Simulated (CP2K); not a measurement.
# NEXAFS of hydroxyacetonitrile from linear-response TDDFT

Wanted: line positions and strengths at the C K and N K edges of hydroxyacetonitrile.

Program: CP2K 2026.2. Level of theory: linear-response TDDFT with core-valence separation, all-electron GAPW. Results are calculated unless marked as measured.

### 1. Starting point

Bond lengths: N1–C2 1.161 Å, C2–C3 1.471 Å, C3–O4 1.430 Å, C3–H5 1.094 Å, C3–H6 1.094 Å, O4–H7 0.974 Å. Angles: N1–C2–C3 178.6°, C2–C3–O4 111.9°, C2–C3–H5 110.6°, C2–C3–H6 110.7°, O4–C3–H5 107.7°, O4–C3–H6 107.9°, H5–C3–H6 107.9°, C3–O4–H7 107.4°.

### 2. Geometry

The start structure is a rough guess, built from the bonding pattern.

run.inp

```
&GLOBAL
  PROJECT mol
  RUN_TYPE GEO_OPT
  PRINT_LEVEL LOW
  PREFERRED_DIAG_LIBRARY SCALAPACK
&END GLOBAL
&MOTION
  &GEO_OPT
    OPTIMIZER BFGS
    MAX_ITER 60
    MAX_FORCE 6.0E-4
    MAX_DR 6.0E-3
    RMS_DR 3.0E-3
  &END GEO_OPT
&END MOTION
&FORCE_EVAL
  &DFT
    BASIS_SET_FILE_NAME BASIS_MOLOPT_UZH
    POTENTIAL_FILE_NAME POTENTIAL_UZH
    CHARGE 0
    &MGRID
      CUTOFF 320
      REL_CUTOFF 40
    &END MGRID
    &SCF
      EPS_SCF 1.0E-6
      MAX_SCF 60
    &END SCF
    &XC
      &XC_FUNCTIONAL PBE
      &END XC_FUNCTIONAL
    &END XC
  &END DFT
  &SUBSYS
    &CELL
      ABC 11 11 11
      PERIODIC XYZ
    &END CELL
    &TOPOLOGY
      &CENTER_COORDINATES
      &END CENTER_COORDINATES
    &END TOPOLOGY
    &COORD
      N     2.191800   -0.551800    0.138500
      C     1.123700   -0.105200    0.049900
      C    -0.238900    0.441600   -0.033200
      O    -1.185900   -0.545000   -0.450100
      H    -0.279200    1.265400   -0.751900
      H    -0.560400    0.826800    0.939200
      H    -1.051100   -1.331800    0.107700
    &END COORD
    &KIND N
      BASIS_SET TZV2P-MOLOPT-PBE-GTH-q5
      POTENTIAL GTH-PBE-q5
    &END KIND
    &KIND C
      BASIS_SET TZV2P-MOLOPT-PBE-GTH-q4
      POTENTIAL GTH-PBE-q4
    &END KIND
    &KIND O
      BASIS_SET TZV2P-MOLOPT-PBE-GTH-q6
      POTENTIAL GTH-PBE-q6
    &END KIND
    &KIND H
      BASIS_SET TZV2P-MOLOPT-PBE-GTH-q1
      POTENTIAL GTH-PBE-q1
    &END KIND
  &END SUBSYS
&END FORCE_EVAL
```

The run is started by

```sh
OMP_NUM_THREADS=2 cp2k.psmp -i run.inp -o run.out
```

Numbers of over 12 decimals in the logs are rounded to 6 here.

Output:

```text
 [... set-up and first SCF ...]
    15 DIIS/Diag.  0.37E-06    0.8     0.00000053       -39.0890407001 -7.77E-12
  *** SCF run converged in    15 steps ***
  Electronic density on regular grids:        -22.0000000230       -0.0000000230
  Core density on regular grids:               21.9999999988       -0.0000000012
  Total charge density on r-space grids:       -0.0000000242
  Total charge density g-space grids:          -0.0000000242
  Overlap energy of the core charge distribution:               6.8465e-06
[...]
Total charge density on r-space grids:        0.0000000881
  Total charge density g-space grids:           0.0000000881
  Overlap energy of the core charge distribution:               6.3819e-06
  Self energy of the core charge distribution:                -97.271522
  Core Hamiltonian energy:                                     28.775214
  Hartree energy:                                              39.887799
  Exchange-correlation energy:                                -10.481835
  Total energy:                                               -39.090337
 ENERGY| Total FORCE_EVAL ( QS ) energy [hartree]            -39.090337
```

Elapsed: 97 s, on 2 threads of Arm Neoverse V1, shared host; peak memory 0.74 GiB.

The optimisation converged. Bond lengths (Å): N1–C2 1.164, C2–C3 1.469, C3–O4 1.428, C–H 1.098 to 1.104, O–H 0.974.

### 3. C K edge, PBEh(45%), aug-cc-pVDZ

One atom of each bonding pattern is excited: C2 (bonded to C and N) and C3 (bonded to C, O and 2 H).

run.inp

```
&GLOBAL
  PROJECT mol
  RUN_TYPE ENERGY
  PRINT_LEVEL LOW
  PREFERRED_DIAG_LIBRARY SCALAPACK
&END GLOBAL
&FORCE_EVAL
  &DFT
    BASIS_SET_FILE_NAME EMSL_BASIS_SETS
    POTENTIAL_FILE_NAME POTENTIAL
    AUTO_BASIS RI_XAS MEDIUM
    CHARGE 0
    &MGRID
      CUTOFF 300
      REL_CUTOFF 50
      NGRIDS 5
    &END MGRID
    &QS
      METHOD GAPW
    &END QS
    &POISSON
      PERIODIC NONE
      PSOLVER WAVELET
    &END POISSON
    &SCF
      SCF_GUESS ATOMIC
      EPS_SCF 1.0E-07
      MAX_SCF 60
    &END SCF
    &XC
      &XC_FUNCTIONAL
        &HYB_GGA_XC_PBEH
          _BETA 0.45
        &END HYB_GGA_XC_PBEH
      &END XC_FUNCTIONAL
      &HF
        FRACTION 0.45
        &MEMORY
          MAX_MEMORY 4800
        &END MEMORY
      &END HF
    &END XC
    &XAS_TDP
      &DONOR_STATES
        DEFINE_EXCITED BY_INDEX
        ATOM_LIST 2 3
        STATE_TYPES 1s 1s
        N_SEARCH 4
        LOCALIZE
      &END DONOR_STATES
      TAMM_DANCOFF T
      N_EXCITED 30
      GRID C 150 200
      &KERNEL
        RI_REGION 3
        &XC_FUNCTIONAL
          &HYB_GGA_XC_PBEH
            _BETA 0.45
          &END HYB_GGA_XC_PBEH
        &END XC_FUNCTIONAL
        &EXACT_EXCHANGE
          FRACTION 0.45
        &END EXACT_EXCHANGE
      &END KERNEL
    &END XAS_TDP
    &LOCALIZE
    &END LOCALIZE
  &END DFT
  &SUBSYS
    &CELL
      ABC 12 12 12
      PERIODIC NONE
    &END CELL
    &TOPOLOGY
      &CENTER_COORDINATES
      &END CENTER_COORDINATES
    &END TOPOLOGY
    &COORD
      N     2.183340   -0.562324    0.122900
      C     1.128398   -0.075728    0.054841
      C    -0.245933    0.436054   -0.025302
      O    -1.157090   -0.569383   -0.471771
      H    -0.294905    1.247125   -0.764342
      H    -0.530890    0.856891    0.954751
      H    -1.082920   -1.332636    0.128922
    &END COORD
    &KIND N
      BASIS_SET aug-cc-pVDZ
      POTENTIAL ALL
    &END KIND
    &KIND C
      BASIS_SET aug-cc-pVDZ
      POTENTIAL ALL
    &END KIND
    &KIND O
      BASIS_SET aug-cc-pVDZ
      POTENTIAL ALL
    &END KIND
    &KIND H
      BASIS_SET aug-cc-pVDZ
      POTENTIAL ALL
    &END KIND
  &END SUBSYS
&END FORCE_EVAL
```

Output:

```text
[banner, memory and clock lines left out]
 [... set-up lines ...]
 [... banner ...]
 TOTAL NUMBERS AND MAXIMUM NUMBERS
  Total number of            - Atomic kinds:                                   4
                             - Atoms:                                          7
                             - Shell sets:                                    47
                             - Shells:                                        51
                             - Primitive Cartesian functions:                 89
                             - Cartesian basis functions:                    127
                             - Spherical basis functions:                    119
  Maximum angular momentum of the orbital basis functions:                     2
 SCF PARAMETERS         Density guess:                                    ATOMIC
                        max_scf:                                              60
                        max_scf_history:                                       0
                        max_diis:                                              4
                        eps_scf:                                        1.00E-07
                        eps_scf_history:                                0.00E+00
                        eps_diis:                                       1.00E-01
                        eps_eigval:                                     1.00E-05
                        level_shift [a.u.]:                             0.000000
                        Mixing method:                           DIRECT_P_MIXING
                        No outer SCF
 Extrapolation method: initial_guess
 Number of electrons:                                                         30
 Number of occupied orbitals:                                                 15
 Number of molecular orbitals:                                                15
 Number of orbital functions:                                                119
 Number of independent orbital functions:                                    119
 SCF WAVEFUNCTION OPTIMIZATION
  Step     Update method      Time    Convergence         Total energy    Change
     1 P_Mix/Diag. 0.40E+00    7.1     0.43574756      -208.4604244768 -2.08E+02
     2 P_Mix/Diag. 0.40E+00    1.9     0.25480717      -208.0545075267  4.06E-01
     3 P_Mix/Diag. 0.40E+00    1.9     0.17309824      -207.8889808650  1.66E-01
     4 P_Mix/Diag. 0.40E+00    1.9     0.11091259      -207.8190206993  7.00E-02
     5 P_Mix/Diag. 0.40E+00    1.8     0.07171496      -207.7879676612  3.11E-02
     6 DIIS/Diag.  0.58E-02    1.8     0.06276899      -207.7734031360  1.46E-02
     7 DIIS/Diag.  0.13E-02    1.8     0.00273449      -207.7576470724  1.58E-02
     8 DIIS/Diag.  0.14E-02    1.8     0.00129679      -207.7576502069 -3.13E-06
     9 DIIS/Diag.  0.18E-02    1.8     0.00058788      -207.7576498275  3.79E-07
    10 DIIS/Diag.  0.11E-03    1.8     0.00019488      -207.7576509346 -1.11E-06
    11 DIIS/Diag.  0.38E-04    1.9     0.00002024      -207.7576509485 -1.39E-08
    12 DIIS/Diag.  0.33E-04    1.8     0.00000921      -207.7576509488 -3.36E-10
    13 DIIS/Diag.  0.51E-05    1.8     0.00000331      -207.7576509492 -3.53E-10
    14 DIIS/Diag.  0.98E-05    1.8     0.00000288      -207.7576509492  7.02E-12
    15 DIIS/Diag.  0.90E-06    1.9     0.00000043      -207.7576509492 -2.53E-11
    16 DIIS/Diag.  0.36E-06    1.8     0.00000020      -207.7576509492 -7.96E-13
    17 DIIS/Diag.  0.25E-06    1.8     0.00000012      -207.7576509492  2.84E-14
    18 DIIS/Diag.  0.21E-06    1.8     0.00000007      -207.7576509492 -3.13E-13
  *** SCF run converged in    18 steps ***
  Electronic density on regular grids:        -22.5532933294        7.4467066706
  Core density on regular grids:               30.0000000000       -0.0000000000
  Hard and soft densities (Lebedev):         -128.1613411116     -120.7146340685
  Total Rho_soft + Rho1_hard - Rho1_soft      -30.0000003726
  Total charge density (r-space):              -0.0000003726
  Total Rho_soft + Rho0_soft (g-space):        -0.0000004231
  Overlap energy of the core charge distribution:               2.47576e-05
  Self energy of the core charge distribution:               -183.166612
  Core Hamiltonian energy:                                    -27.348275
  Hartree energy:                                              63.222945
  Exchange-correlation energy:                                 -6.391107
  Hartree-Fock Exchange energy:                               -11.776481
  GAPW| Exc from hard and soft atomic rho1:                    -8.969724
  GAPW| local Eh = 1 center integrals:                        -33.328421
  Total energy:                                              -207.757651
  !===========================================================================!
  !                              XAS TDP                                      !
  !    Starting TDDFPT driven X-rays absorption spectroscopy calculations     !
  !===========================================================================!
  # Create and initialize the XAS_TDP environment
 LOCALIZE| The spread relative to a set of orbitals is computed
 LOCALIZE| Orbitals to be localized: Those with index between          1 and        4
 LOCALIZE| Spread defined by the Berry phase operator
 LOCALIZE| Optimal unitary transformation generated by Jacobi algorithm
  XAS_TDP| Reference calculation: Restricted Closed-Shell Kohn-Sham
  XAS_TDP| Tamm-Dancoff Approximation (TDA): On
  XAS_TDP| Transition Dipole Representation: VELOCITY
  XAS_TDP| EPS_PGF_XAS: 1.0E-05 (= EPS_PGF_ORB)
  XAS_TDP| EPS_FILTER: 1.0E-10
  XAS_TDP| Radial Grid(s) Info: Kind,  na,  nr
                                   C, 150, 200
  XAS_TDP| RI Region's Radius:  3.00 Ang
  XAS_TDP| XC Kernel Functional(s) used for the kernel:
 [... set-up lines ...]
  XAS_TDP| Exact Exchange Kernel: Yes
  EXACT_EXCHANGE| Scale: 0.450
  EXACT_EXCHANGE| Potential : Coulomb
  EXACT_EXCHANGE| EPS_SCREENING: 1.0E-08
  XAS_TDP| Overlap matrix occupation:  1.00
  # Localizing core orbitals for better identification
    Spread Functional     sum_in -w_i ln(|z_in|^2)    sum_in w_i(1-|z_in|^2)
                          sum_in w_i(1-|z_in|^2)/n
    Initial Spread (Berry) :                 0.3214098241        0.3210607659
                                             0.0802651915
    Localization by iterative Jacobi rotation
    Localization  for spin   1 converged in      2 iterations
    Spread Functional     sum_in -w_i ln(|z_in|^2)    sum_in w_i(1-|z_in|^2)
                          sum_in w_i(1-|z_in|^2)/n
    Total Spread (Berry) :                   0.3211938994        0.3208453853
                                             0.0802113463
  # Diagonalize localized MOs wrt the KS matrix in the subspace of each excited
    atom for better donor state identification.
  # Assign the relevant subset of the    4  lowest energy MOs to excited atoms
                    Associated    Associated        Distance to   MO spread (Ang^2)
  Spin  MO index    atom index     atom kind    MO center (Ang)   -w_i ln(|z_ij|^2)
     1         3             3             C          8.315E-05           2.755E-02
     1         4             2             C          4.461E-05           2.758E-02
  # Integrating the xc kernel on the atomic grids ...
      Excited atom, natoms in RI_REGION:
                 2                    7
                 3                    7
  # Computing the RI 3-center Coulomb integrals ...
  # Computing the RI 3-center Exchange integrals for batch    1(/   1) of 2 atoms of kind: C
  # Start of calculations for donor state of type 1s for atom   2 of kind C
    The following localized MO(s) have been associated with the donor state(s)
    based on the overlap with the components of a minimal STO basis:
                                             Spin   MO index     overlap(sum)
                                                1          4          0.99677
    The next best overlap for spin 1 is 0.00000 for MO with index    1
    Mulliken population analysis retricted to the associated MO(s) yields:
                                                  Spin  MO index     charge
                                                     1         4      0.997
    Calculations done:
    First singlet XAS excitation energy (eV):                282.201171
  # Start of calculations for donor state of type 1s for atom   3 of kind C
    The following localized MO(s) have been associated with the donor state(s)
    based on the overlap with the components of a minimal STO basis:
                                             Spin   MO index     overlap(sum)
                                                1          3          0.99433
    The next best overlap for spin 1 is 0.00000 for MO with index    1
    Mulliken population analysis retricted to the associated MO(s) yields:
                                                  Spin  MO index     charge
                                                     1         3      0.994
    Calculations done:
    First singlet XAS excitation energy (eV):                285.130784
  !===========================================================================!
  !     End of TDDFPT driven X-rays absorption spectroscopy calculations      !
  !===========================================================================!
 ENERGY| Total FORCE_EVAL ( QS ) energy [hartree]           -207.757651
```

Run time: 47 s. Hardware: 2 threads; peak memory 1.2 GiB.

119 basis functions. The leading line of an atom is its first one with 35 % of the strongest within 2.5 eV of its lowest line over the strength cut. The first lines with a strength over 0.0015, states within 0.01 eV together:

```csv
atom,energy (eV),states,"strength, one atom"
C2 (bonded to C and N),282.20,1,0.0491
,282.51,1,0.0568
,286.07,1,0.0050
,286.92,1,0.0020
,287.52,1,0.0064
,287.73,1,0.0028
,287.94,1,0.0050
"C3 (bonded to C, O and 2 H)",285.13,1,0.0232
,286.36,1,0.0113
,286.55,1,0.0032
,287.28,1,0.0149
,287.61,1,0.0254
,288.33,1,0.0220
,288.52,1,0.0042
```

On this uncorrected scale the thresholds (GW2X ionisation energy less its shift, from the run below) lie at C2 287.5 and C3 289.0 eV; lines above them are discretised continuum.

Broadened with Gaussians of full width 0.5 eV, alike atoms added (oscillator strength per eV; rows of zeros left out):

| E (eV) | sum | C2 | C3 |
| --- | --- | --- | --- |
| 281.75 | 0.010 | 0.010 | 0.000 |
| 282.00 | 0.065 | 0.065 | 0.000 |
| 282.25 | 0.139 | 0.139 | 0.000 |
| 282.50 | 0.141 | 0.141 | 0.000 |
| 282.75 | 0.061 | 0.061 | 0.000 |
| 283.00 | 0.008 | 0.008 | 0.000 |
| 284.50 | 0.001 | 0.000 | 0.001 |
| 284.75 | 0.009 | 0.001 | 0.009 |
| 285.00 | 0.038 | 0.002 | 0.036 |
| 285.25 | 0.039 | 0.002 | 0.037 |
| 285.50 | 0.010 | 0.001 | 0.010 |
| 285.75 | 0.004 | 0.003 | 0.001 |
| 286.00 | 0.014 | 0.009 | 0.005 |
| 286.25 | 0.028 | 0.007 | 0.021 |
| 286.50 | 0.026 | 0.003 | 0.023 |
| 286.75 | 0.013 | 0.004 | 0.009 |
| 287.00 | 0.018 | 0.004 | 0.013 |
| 287.25 | 0.046 | 0.007 | 0.039 |
| 287.50 | 0.074 | 0.016 | 0.058 |
| 287.75 | 0.060 | 0.019 | 0.041 |
| 288.00 | 0.036 | 0.015 | 0.021 |
| 288.25 | 0.049 | 0.007 | 0.042 |
| 288.50 | 0.040 | 0.002 | 0.038 |
| 288.75 | 0.014 | 0.001 | 0.013 |
| 289.00 | 0.016 | 0.004 | 0.013 |
| 289.25 | 0.032 | 0.007 | 0.025 |
| 289.50 | 0.073 | 0.008 | 0.065 |
| 289.75 | 0.091 | 0.009 | 0.082 |
| 290.00 | 0.071 | 0.011 | 0.060 |
| 290.25 | 0.057 | 0.007 | 0.049 |
| 290.50 | 0.026 | 0.004 | 0.022 |
| 290.75 | 0.011 | 0.004 | 0.007 |
| 291.00 | 0.012 | 0.006 | 0.007 |
| 291.25 | 0.016 | 0.008 | 0.008 |
| 291.50 | 0.010 | 0.007 | 0.003 |
| 291.75 | 0.004 | 0.003 | 0.001 |
| 292.00 | 0.002 | 0.002 | 0.001 |
| 292.25 | 0.007 | 0.004 | 0.003 |
| 292.50 | 0.011 | 0.004 | 0.007 |
| 292.75 | 0.013 | 0.003 | 0.010 |
| 293.00 | 0.017 | 0.009 | 0.008 |
| 293.25 | 0.020 | 0.016 | 0.004 |
| 293.50 | 0.010 | 0.008 | 0.002 |
| 293.75 | 0.007 | 0.004 | 0.003 |
| 294.00 | 0.005 | 0.004 | 0.002 |
| 294.25 | 0.008 | 0.003 | 0.005 |
| 294.50 | 0.024 | 0.001 | 0.023 |
| 294.75 | 0.038 | 0.000 | 0.037 |
| 295.00 | 0.022 | 0.003 | 0.019 |
| 295.25 | 0.019 | 0.015 | 0.004 |
| 295.50 | 0.038 | 0.028 | 0.010 |

### 4. GW2X correction, C K edge

Changed: GW2X switched on. The orbitals of the earlier run with this functional and basis are copied in, so most of the SCF is skipped.

Changes to run.inp since step 3:

```diff
@@ -25,3 +25,3 @@
     &SCF
-      SCF_GUESS ATOMIC
+      SCF_GUESS RESTART
       EPS_SCF 1.0E-07
@@ -64,2 +64,4 @@
       &END KERNEL
+      &GW2X
+      &END GW2X
     &END XAS_TDP
```

Output:

```text
 [... SCF ...]
 Total energy:                                              -207.757651
 [...]
  # Start of calculations for donor state of type 1s for atom   2 of kind C
    The following localized MO(s) have been associated with the donor state(s)
    based on the overlap with the components of a minimal STO basis:
                                             Spin   MO index     overlap(sum)
                                                1          4          0.99677
    The next best overlap for spin 1 is 0.00000 for MO with index    1
    Mulliken population analysis retricted to the associated MO(s) yields:
                                                  Spin  MO index     charge
                                                     1         4      0.997
    - GW2X correction for donor MO with spin  1 and MO index    4:
                             iteration                convergence (eV)
                                     1                       10.950896
                                     2                        1.415203
                                     3                        0.010958
                                     4                        0.000001
      Final GW2X shift for this donor MO (eV):   6.756978
    Calculations done:
    First singlet XAS excitation energy (eV):                288.958150
    Ionization potentials for XPS (GW2X):                    294.252875
  # Start of calculations for donor state of type 1s for atom   3 of kind C
    The following localized MO(s) have been associated with the donor state(s)
    based on the overlap with the components of a minimal STO basis:
                                             Spin   MO index     overlap(sum)
                                                1          3          0.99433
    The next best overlap for spin 1 is 0.00000 for MO with index    1
    Mulliken population analysis retricted to the associated MO(s) yields:
                                                  Spin  MO index     charge
                                                     1         3      0.994
    - GW2X correction for donor MO with spin  1 and MO index    3:
                             iteration                convergence (eV)
                                     1                       11.308672
                                     2                        1.213054
                                     3                        0.006970
      Final GW2X shift for this donor MO (eV):   6.550218
    Calculations done:
    First singlet XAS excitation energy (eV):                291.681001
    Ionization potentials for XPS (GW2X):                    295.557129
  !===========================================================================!
  !     End of TDDFPT driven X-rays absorption spectroscopy calculations      !
  !===========================================================================!
 ENERGY| Total FORCE_EVAL ( QS ) energy [hartree]           -206.790297
```

Run time: 17 s. Hardware: 2 threads; peak memory 1.2 GiB.

The closing ENERGY line (-206.790 Ha) differs from the SCF total energy (-207.758 Ha); it is printed after the GW2X step and isn't used here.

Against PBEh(45%) in aug-cc-pVDZ, the leading lines move by +6.76 eV (C2, to 288.96) and +6.55 eV (C3, to 291.68).

```csv
atom,GW2X shift (eV),core ionisation energy (eV),leading line (eV),term value (eV)
C2,6.76,294.25,288.96,5.29
C3,6.55,295.56,291.68,3.88
```

[end of part 1 of 3]

[Banner, clock and machine lines of the logs are left out without a mark of their own.]

[Logs are printed without paths, hosts, clocks, repeated set-up lines and the standing remarks that a program may print on its own settings, such as how far it seeks lower states.]

[Hosts, paths, dates, database ids (printed as entryN), source tags and the programs' standing remarks are cut or masked in the printed files.]
